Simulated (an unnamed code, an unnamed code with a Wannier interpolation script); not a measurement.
# From a coarse GW mesh to bands everywhere: GaN (honeycomb monolayer)

Aim: the G0W0 bands of GaN (honeycomb monolayer) along the symmetry lines, with the gap off the mesh.

Program: the unnamed code. Level of theory: PBE, Wannier functions and G0W0, plane waves, PAW. Results are calculated unless marked as measured.

Report form: the programs' logs are mostly left out.

## Step 1: The starting structure

The cell holds 2 atoms: 1 Ga and 1 N. Cell: a = 3.212 Å, b = 3.212 Å, c = 23.200 Å, α = 90.0°, β = 90.0°, γ = 120.0°. Vacuum lies along c.

The structure was relaxed with PBE. The structure was generated from a model, not taken from a measurement. The runs that relaxed it are not among those shown. The default PAW set here is soft_2. Its files were made with PBE. The Coulomb interaction is cut off across the vacuum.

## Step 2: PBE bands

The cheap functional maps the bands first; the places of the edges decide which points the dearer methods must see.

This step: DFT, PBE, plane waves, PAW.

input.yaml

```yaml
crystal:
  lattice:
    - [3.2121510414, 0.0, 0.0]
    - [-1.6060755207, 2.7818044026, 0.0]
    - [0.0, 0.0, 23.2]
  atoms:
    - { symbol: Ga, position: [0.3333333333, 0.6666666667, 0.4999999338] }
    - { symbol: "N", position: [0.6666666667, 0.3333333333, 0.5000000662] }
  periodic: [true, true, false]
kpoints:
  mp_grid: { grid: [12, 12, 1] }
  band_path:
    path:
      - [0, 0, 0]
      - [0.5, 0, 0]
      - [0.3333333333333, 0.3333333333333, 0]
      - [0, 0, 0]
    npoints: 10
hamiltonian:
  xc: pbe
scf:
  occupations: { method: fermi_dirac, width: 0.02 }
  n_extra_bands: 101
output:
  eigenvalues: true
  fatbands: true
  write_density: true
  write_potential: true
  elf: true
  volumetric_format: npy
```

Command:

```console
$ dft run input.yaml --threads 12 --pin off --max-ram 27648MiB --backend cpu --events-out ev --progress --plain --runs-dir out
```

Run time: 7.2 s. Hardware: 12 threads of Intel Xeon 6975P-C (Granite Rapids), shared host; peak memory 1.9 GiB; 75 s of CPU time.

Numbers from this step:

```yaml
filled_bands: 9
gap: 2.154 eV
valence_top_at: K
conduction_bottom_at: Γ
least_direct_gap: 2.454 eV
```

The gap is indirect, with the least direct gap 0.30 eV higher.

The electronic bands at the labelled points (eV, zero at the top of the highest nominally filled band):

| point | band 6 | band 7 | band 8 | band 9 | band 10 | band 11 | band 12 | band 13 |
| --- | --- | --- | --- | --- | --- | --- | --- | --- |
| Γ | -12.46 | -2.57 | -0.30 | -0.30 | 2.15 | 4.77 | 5.15 | 5.92 |
| halfway | -12.10 | -3.51 | -1.66 | -1.26 | 4.16 | 5.35 | 6.45 | 6.84 |
| M | -11.29 | -6.07 | -2.08 | -0.34 | 4.77 | 5.23 | 8.25 | 9.23 |
| halfway | -11.13 | -5.86 | -3.15 | -0.19 | 4.92 | 6.41 | 8.51 | 9.23 |
| K | -10.93 | -5.55 | -4.24 | 0.00 | 5.07 | 7.38 | 8.87 | 9.34 |
| halfway | -11.95 | -3.89 | -1.93 | -1.39 | 4.75 | 5.40 | 6.95 | 7.15 |
| Γ | -12.46 | -2.57 | -0.30 | -0.30 | 2.15 | 4.77 | 5.15 | 5.92 |

Electrostatic potential energy in the ca plane at fractional y = 0.333, with atoms of N within 0.2 Å of it. With pseudopotentials it is smooth inside the atoms' cores, unlike the true potential.

Ten even steps from '0' (-16 eV) to '9' (0 eV), each cell a mean:
```
99999999999999999999842479999999999999999999
99999999999999999999600059999999999999999999
99999999999999999999400039999999999999999999
99999999999999999999600069999999999999999999
99999999999999999999753479999999999999999999
99999999999999999998642368999999999999999999
99999999999999999987520257899999999999999999
99999999999999999998743468999999999999999999
```
Columns run along c (16.0 Å, from fractional 0.16 to 0.84 of the cell; values clipped at the 3rd and 97th percentile), rows up along a (3.2 Å). Atoms in or near the plane, at fractional coordinates: N at (0.50, 0.67).

Valence density in the ca plane at fractional y = 0.333, with atoms of N within 0.2 Å of it. It is the smooth field of the valence electrons, not physical close to the nuclei.

Ten steps, logarithmic in the rise over the least value, from '0' (0.0 e/Å³) to '9' (3.5 e/Å³), each cell a mean:
```
00000000000000000013567653100000000000000000
00000000000000000013689864200000000000000000
00000000000000000024799974200000000000000000
00000000000000000013689863200000000000000000
00000000000000000013467653100000000000000000
00000000000000000012355532100000000000000000
00000000000000000012345432100000000000000000
00000000000000000012355532100000000000000000
```
Columns run along c (16.0 Å, from fractional 0.16 to 0.84 of the cell), rows up along a (3.2 Å). Atoms in or near the plane, at fractional coordinates: N at (0.50, 0.67).

## Step 3: Wannier functions (Ga:4s Ga:4p N:2p) on 24×24×1

Localised functions give a small Hamiltonian that interpolates between mesh points at no cost.

This step: maximally localised Wannier functions, PBE, plane waves, PAW.

input.yaml, the sections that differ from step 2:

```yaml
kpoints:
  mp_grid: { grid: [12, 12, 1] }
scf:
  occupations: { method: fixed }
  n_extra_bands: 101
output:
  wannier:
    kmesh: [24, 24, 1]
    projections:
      - { species: Ga, l: s, shell: 4 }
      - { species: Ga, l: p, shell: 4 }
      - { species: "N", l: p, shell: 2 }
    minimise: true
    write_hr: true
    seedname: w
    conv_tol: 1.0e-07
    max_iter: 4000
    disentanglement:
      window: [-11.52, 10.59]
      frozen_window: [-11.52, -0.24]
      conv_tol: 1.0e-08
# crystal, hamiltonian: as in step 2
```

Run time: 16 s. Hardware: 12 threads; peak memory 4.8 GiB; 2.5 min of CPU time.

This step gave:

| Quantity | Value |
| --- | --- |
| gauge-invariant spread | 14.51 Å² |
| diagonal spread | 0.1053 Å² |
| off-diagonal spread | 2.221 Å² |
| total spread | 16.84 Å² |
| least projectability | 0.2533 |
| localisation steps | 43 |
| disentanglement steps | 652 |
| r.m.s. interpolation error | 1.05e-4 eV |
| r.m.s. error near the gap | 1.33e-4 eV |

Near the gap the model misses directly solved bands by 0.1 meV r.m.s. and by 1 meV at most in the window tested. This tests the starting bands, not the corrections carried with them.

Wannier functions, by row:

| function | x (Å) | y (Å) | z (Å) | spread (Å²) | nearest atom | distance (Å) |
| --- | --- | --- | --- | --- | --- | --- |
| 1 | -0.26 | 2.004 | 10.56 | 2.999 | Ga1 | 1.083 |
| 2 | -0.26 | 2.004 | 12.64 | 2.999 | Ga1 | 1.083 |
| 3 | 0.58 | 2.248 | 11.6 | 3.415 | Ga1 | 0.701 |
| 4 | -0.051 | 1.155 | 11.6 | 3.415 | Ga1 | 0.701 |
| 5 | 1.606 | 0.928 | 11.6 | 1.486 | N2 | 0.001 |
| 6 | 1.633 | 0.983 | 11.6 | 1.262 | N2 | 0.062 |
| 7 | 1.571 | 0.876 | 11.6 | 1.262 | N2 | 0.062 |

Frozen up to 5.05 eV; above it the model need not follow the bands. The electronic bands at the labelled points (eV, zero at the valence-band top):

| point | band 7 | band 8 | band 9 | band 10 | band 11 | band 12 | band 13 |
| --- | --- | --- | --- | --- | --- | --- | --- |
| Γ | -2.57 | -0.30 | -0.30 | 2.15 | 4.77 | 10.93 | 10.93 |
| halfway | -3.51 | -1.66 | -1.26 | 4.16 | 5.43 | 8.83 | 13.11 |
| M | -6.07 | -2.08 | -0.34 | 4.77 | 5.24 | 8.60 | 15.39 |
| halfway | -5.86 | -3.15 | -0.19 | 4.92 | 6.42 | 8.78 | 13.01 |
| K | -5.55 | -4.24 | 0.00 | 5.07 | 7.39 | 9.45 | 11.18 |
| halfway | -3.89 | -1.93 | -1.39 | 4.75 | 5.46 | 8.78 | 13.12 |
| Γ | -2.57 | -0.30 | -0.30 | 2.15 | 4.77 | 10.93 | 10.93 |

The same for Kohn-Sham, solved directly:

| point | band 7 | band 8 | band 9 | band 10 | band 11 | band 12 | band 13 |
| --- | --- | --- | --- | --- | --- | --- | --- |
| Γ | -2.57 | -0.30 | -0.30 | 2.15 | 4.77 | 5.15 | 5.92 |
| M | -6.07 | -2.08 | -0.34 | 4.77 | 5.23 | 8.25 | 9.23 |
| K | -5.55 | -4.24 | 0.00 | 5.07 | 7.38 | 8.87 | 9.34 |
| Γ | -2.57 | -0.30 | -0.30 | 2.15 | 4.77 | 5.15 | 5.92 |

## Step 4: G0W0 at every point of the mesh: 12×12×1 mesh, 336 empty bands, screening to 80 eV

G0W0 replaces the xc potential by the self-energy, built once from these orbitals. Only a window of levels is corrected, while the sums run over the empty bands that the input names.

This step: G0W0 on PBE, plane waves, PAW.

input.yaml, the sections that differ from step 3:

```yaml
scf:
  occupations: { method: fixed }
gw:
  n_empty_bands: 336
  ecut_chi: 80.0
  qp_bands: [v3, c2]
  screening: { model: contour_deformation }
# crystal, kpoints, hamiltonian: as in step 3
# output: removed
```

Run time: 3.3 min. Hardware: 12 threads; peak memory 5.6 GiB.

This step gave:

```yaml
bands_summed: 345
plane_waves_in_the_screening_matrix: 339
q_points_in_the_mesh: 144
g0w0_gap_on_the_mesh: 4.186 eV
k_of_the_valence_top: 0.3333, 0.3333, 0
k_of_the_conduction_bottom: 0, 0, 0
starting_gap_on_the_mesh: 2.154 eV
z_at_the_valence_top: 0.7397
z_at_the_conduction_bottom: 0.8148
least_direct_g0w0_gap_on_the_computed_points: 4.475 eV
```

The gap on the mesh goes from 2.15 eV to 4.19 eV, a correction of +2.03 eV. Between the two edge states, bare exchange in place of the xc potential would open the gap by 7.74 eV, and correlation takes back 5.71 eV.

## Step 5: Interpolating the corrections

A script adds the corrections, carried to the Wannier functions and back, to the PBE levels, along the path and on a 26×26×1 mesh.

```
G0W0 gap over the zone     : 4.186 eV
valence top at             : K
conduction bottom at       : Γ
starting gap over the zone : 2.154 eV
least direct G0W0 gap      : 4.475 eV
G0W0 gap on the mesh       : 4.186 eV
valence width, start       : 6.072 eV
valence width, G0W0        : 6.181 eV
gap by a rigid shift       : 4.186 eV
```

Levels solved directly plus the interpolated quasiparticle correction. Limits: finite bands, cutoff and mesh; gap short on this mesh; no spin-orbit coupling. Quasiparticle bands along the path, in eV, zero at the valence-band top of each set:

| point | band 7 | band 8 | band 9 | band 10 |
| --- | --- | --- | --- | --- |
| Γ | -2.85 | -0.29 | -0.29 | 4.19 |
| halfway | -3.68 | -1.89 | -1.31 | 6.21 |
| M | -6.18 | -2.14 | -0.40 | 6.63 |
| halfway | -5.96 | -3.27 | -0.23 | 6.81 |
| K | -5.60 | -4.39 | 0.00 | 6.98 |
| halfway | -4.06 | -2.02 | -1.60 | 6.77 |
| Γ | -2.85 | -0.29 | -0.29 | 4.19 |

The same for PBE:

| point | band 7 | band 8 | band 9 | band 10 |
| --- | --- | --- | --- | --- |
| Γ | -2.57 | -0.30 | -0.30 | 2.15 |
| M | -6.07 | -2.08 | -0.34 | 4.77 |
| K | -5.55 | -4.24 | 0.00 | 5.07 |
| Γ | -2.57 | -0.30 | -0.30 | 2.15 |

Wannier model on a dense mesh, Gaussian width 0.15 eV. Limits: finite bands, cutoff and mesh; gap short on this mesh; no spin-orbit coupling. The density of states by energy, zero at the valence-band top of each set; read off at these points; values in states/eV/cell:

| energy (eV) | G0W0 | PBE |
| --- | --- | --- |
| -6.750 | 0 | 0 |
| -6.500 | 0.00120 | 2.5e-5 |
| -6.250 | 0.260 | 0.0600 |
| -6.000 | 0.957 | 0.721 |
| -5.750 | 1.34 | 1.20 |
| -5.700 | 1.42 | 1.29 |
| -5.500 | 0.979 | 1.21 |
| -5.250 | 0.581 | 0.656 |
| -5.000 | 0.473 | 0.489 |
| -4.750 | 0.394 | 0.419 |
| -4.500 | 0.335 | 0.397 |
| -4.250 | 0.553 | 0.416 |
| -4.000 | 0.523 | 0.551 |
| -3.750 | 0.598 | 0.594 |
| -3.500 | 0.618 | 0.543 |
| -3.250 | 0.604 | 0.647 |
| -3.000 | 0.651 | 0.696 |
| -2.750 | 1.16 | 0.751 |
| -2.500 | 1.24 | 1.07 |
| -2.250 | 1.57 | 1.55 |
| -2.100 | 1.65 | 1.72 |
| -2.000 | 1.48 | 1.67 |
| -1.750 | 1.35 | 1.39 |
| -1.500 | 1.17 | 1.21 |
| -1.250 | 1.19 | 1.25 |
| -1.000 | 1.13 | 1.21 |
| -0.750 | 1.32 | 1.37 |
| -0.500 | 1.69 | 1.71 |
| -0.400 | 1.78 | 1.92 |
| -0.250 | 1.33 | 1.62 |
| 0.000 | 0.427 | 0.527 |
| 0.250 | 0.0128 | 0.0156 |
| 0.500 | 0 | 0 |
| 0.750 | 0 | 0 |
| 1.000 | 0 | 0 |
| 1.250 | 0 | 0 |
| 1.500 | 0 | 0 |
| 1.750 | 0 | 2.4e-5 |
| 2.000 | 0 | 0.00640 |
| 2.250 | 0 | 0.0782 |
| 2.500 | 0 | 0.132 |
| 2.750 | 0 | 0.159 |
| 3.000 | 0 | 0.166 |
| 3.250 | 0 | 0.209 |
| 3.500 | 0 | 0.287 |
| 3.750 | 8.1e-6 | 0.312 |
| 4.000 | 0.00372 | 0.286 |
| 4.250 | 0.0726 | 0.366 |
| 4.500 | 0.130 | 0.534 |
| 4.750 | 0.152 | 1.45 |
| 5.000 | 0.157 | 3.55 |
| 5.100 | 0.209 | 3.77 |
| 5.250 | 0.211 | 3.62 |
| 5.500 | 0.293 | 2.12 |
| 5.750 | 0.299 | 0.573 |
| 6.000 | 0.268 | 0.422 |
| 6.250 | 0.496 | 0.414 |
| 6.500 | 0.874 | 0.367 |
| 6.750 | 1.94 | 0.331 |
| 7.000 | 2.76 | 0.333 |

Corrections by starting level (eV, on the run's own energy scale, so only their differences matter):

| start | correction |
| --- | --- |
| -6.07 | −1.08 |
| -5.55 | −1.02 |
| -3.89 | −1.14 |
| -2.96 | −1.12 |
| -2.16 | −1.09 |
| -1.84 | −1.22 |
| -1.26 | −1.02 |
| -0.74 | −1.10 |
| -0.35 | −1.04 |
| 0.00 | −0.97 |
| 2.15 | +1.06 |
| 4.72 | +1.09 |
| 4.87 | +0.59 |
| 5.07 | +0.94 |
| 5.28 | +1.01 |
| 5.57 | +1.12 |
| 7.38 | +1.42 |

## Step 6: PBE+SOC bands, for comparison

The many-body steps leave out spin-orbit coupling, so its effect is taken from a two-component run, with twice the bands.

This step: DFT, PBE with spin-orbit coupling, plane waves, PAW.

input.yaml, the sections that differ from step 4:

```yaml
kpoints:
  mp_grid: { grid: [12, 12, 1] }
  band_path:
    path:
      - [0, 0, 0]
      - [0.5, 0, 0]
      - [0.3333333333333, 0.3333333333333, 0]
      - [0, 0, 0]
    npoints: 10
scf:
  occupations: { method: fermi_dirac, width: 0.02 }
  n_extra_bands: 8
magnetization:
  noncollinear: true
  spin_orbit: true
output:
  eigenvalues: true
# crystal, hamiltonian: as in step 4
# gw: removed
```

Elapsed: 4 s, on 12 threads; peak memory 1.5 GiB.

This step gave:

- filled bands: 18
- gap: 2.151 eV
- valence top at: K
- conduction bottom at: Γ
- least direct gap: 2.448 eV

The gap is that of PBE.

## Step 7: Results

* PBE gap: 2.15 eV
* G0W0 gap over the zone: 4.19 eV, indirect
* least direct G0W0 gap, in the model: 4.48 eV
* with the spin-orbit change: 4.18 eV
* GW settings: 12×12×1 mesh, 336 empty bands, screening to 80 eV
* known limits: not at the basis limit; no spin-orbit coupling

In words: The Wannier model follows the PBE bands to under 1 meV r.m.s. near the gap. The G0W0 gap over the zone is 4.19 eV, indirect, from K to Γ; on the mesh alone it is 4.19 eV, nearly the same. The valence width in the model goes from 6.07 eV to 6.18 eV. PBE+SOC gives a gap of 2.15 eV on the same path, a spin-orbit change of −0.003 eV that would bring the G0W0 gap to 4.18 eV. Bands and cutoff are finite, so the gap is not at the basis limit. The miss can reach some tenths of an eV and take either sign; the mesh is an error of its own. Beside the filled d shell of Ga, one-shot G0W0 from a semilocal start often leaves the gap short. Above the frozen window of the model the interpolated levels need not meet the computed ones, even at points of the mesh.

[Paths, hosts, dates, memory and timing lines, banners, echoed tables and standing remarks are left out of the program output.]

[Logs are printed without paths, hosts, clocks, repeated set-up lines and the standing remarks that a program may print on its own settings, such as how far it seeks lower states.]

[Runs of the session that timed out or met a known fault of the program may be left out.]

[Hosts, paths, dates, database ids (printed as entryN), source tags and the programs' standing remarks are cut or masked in the printed files.]
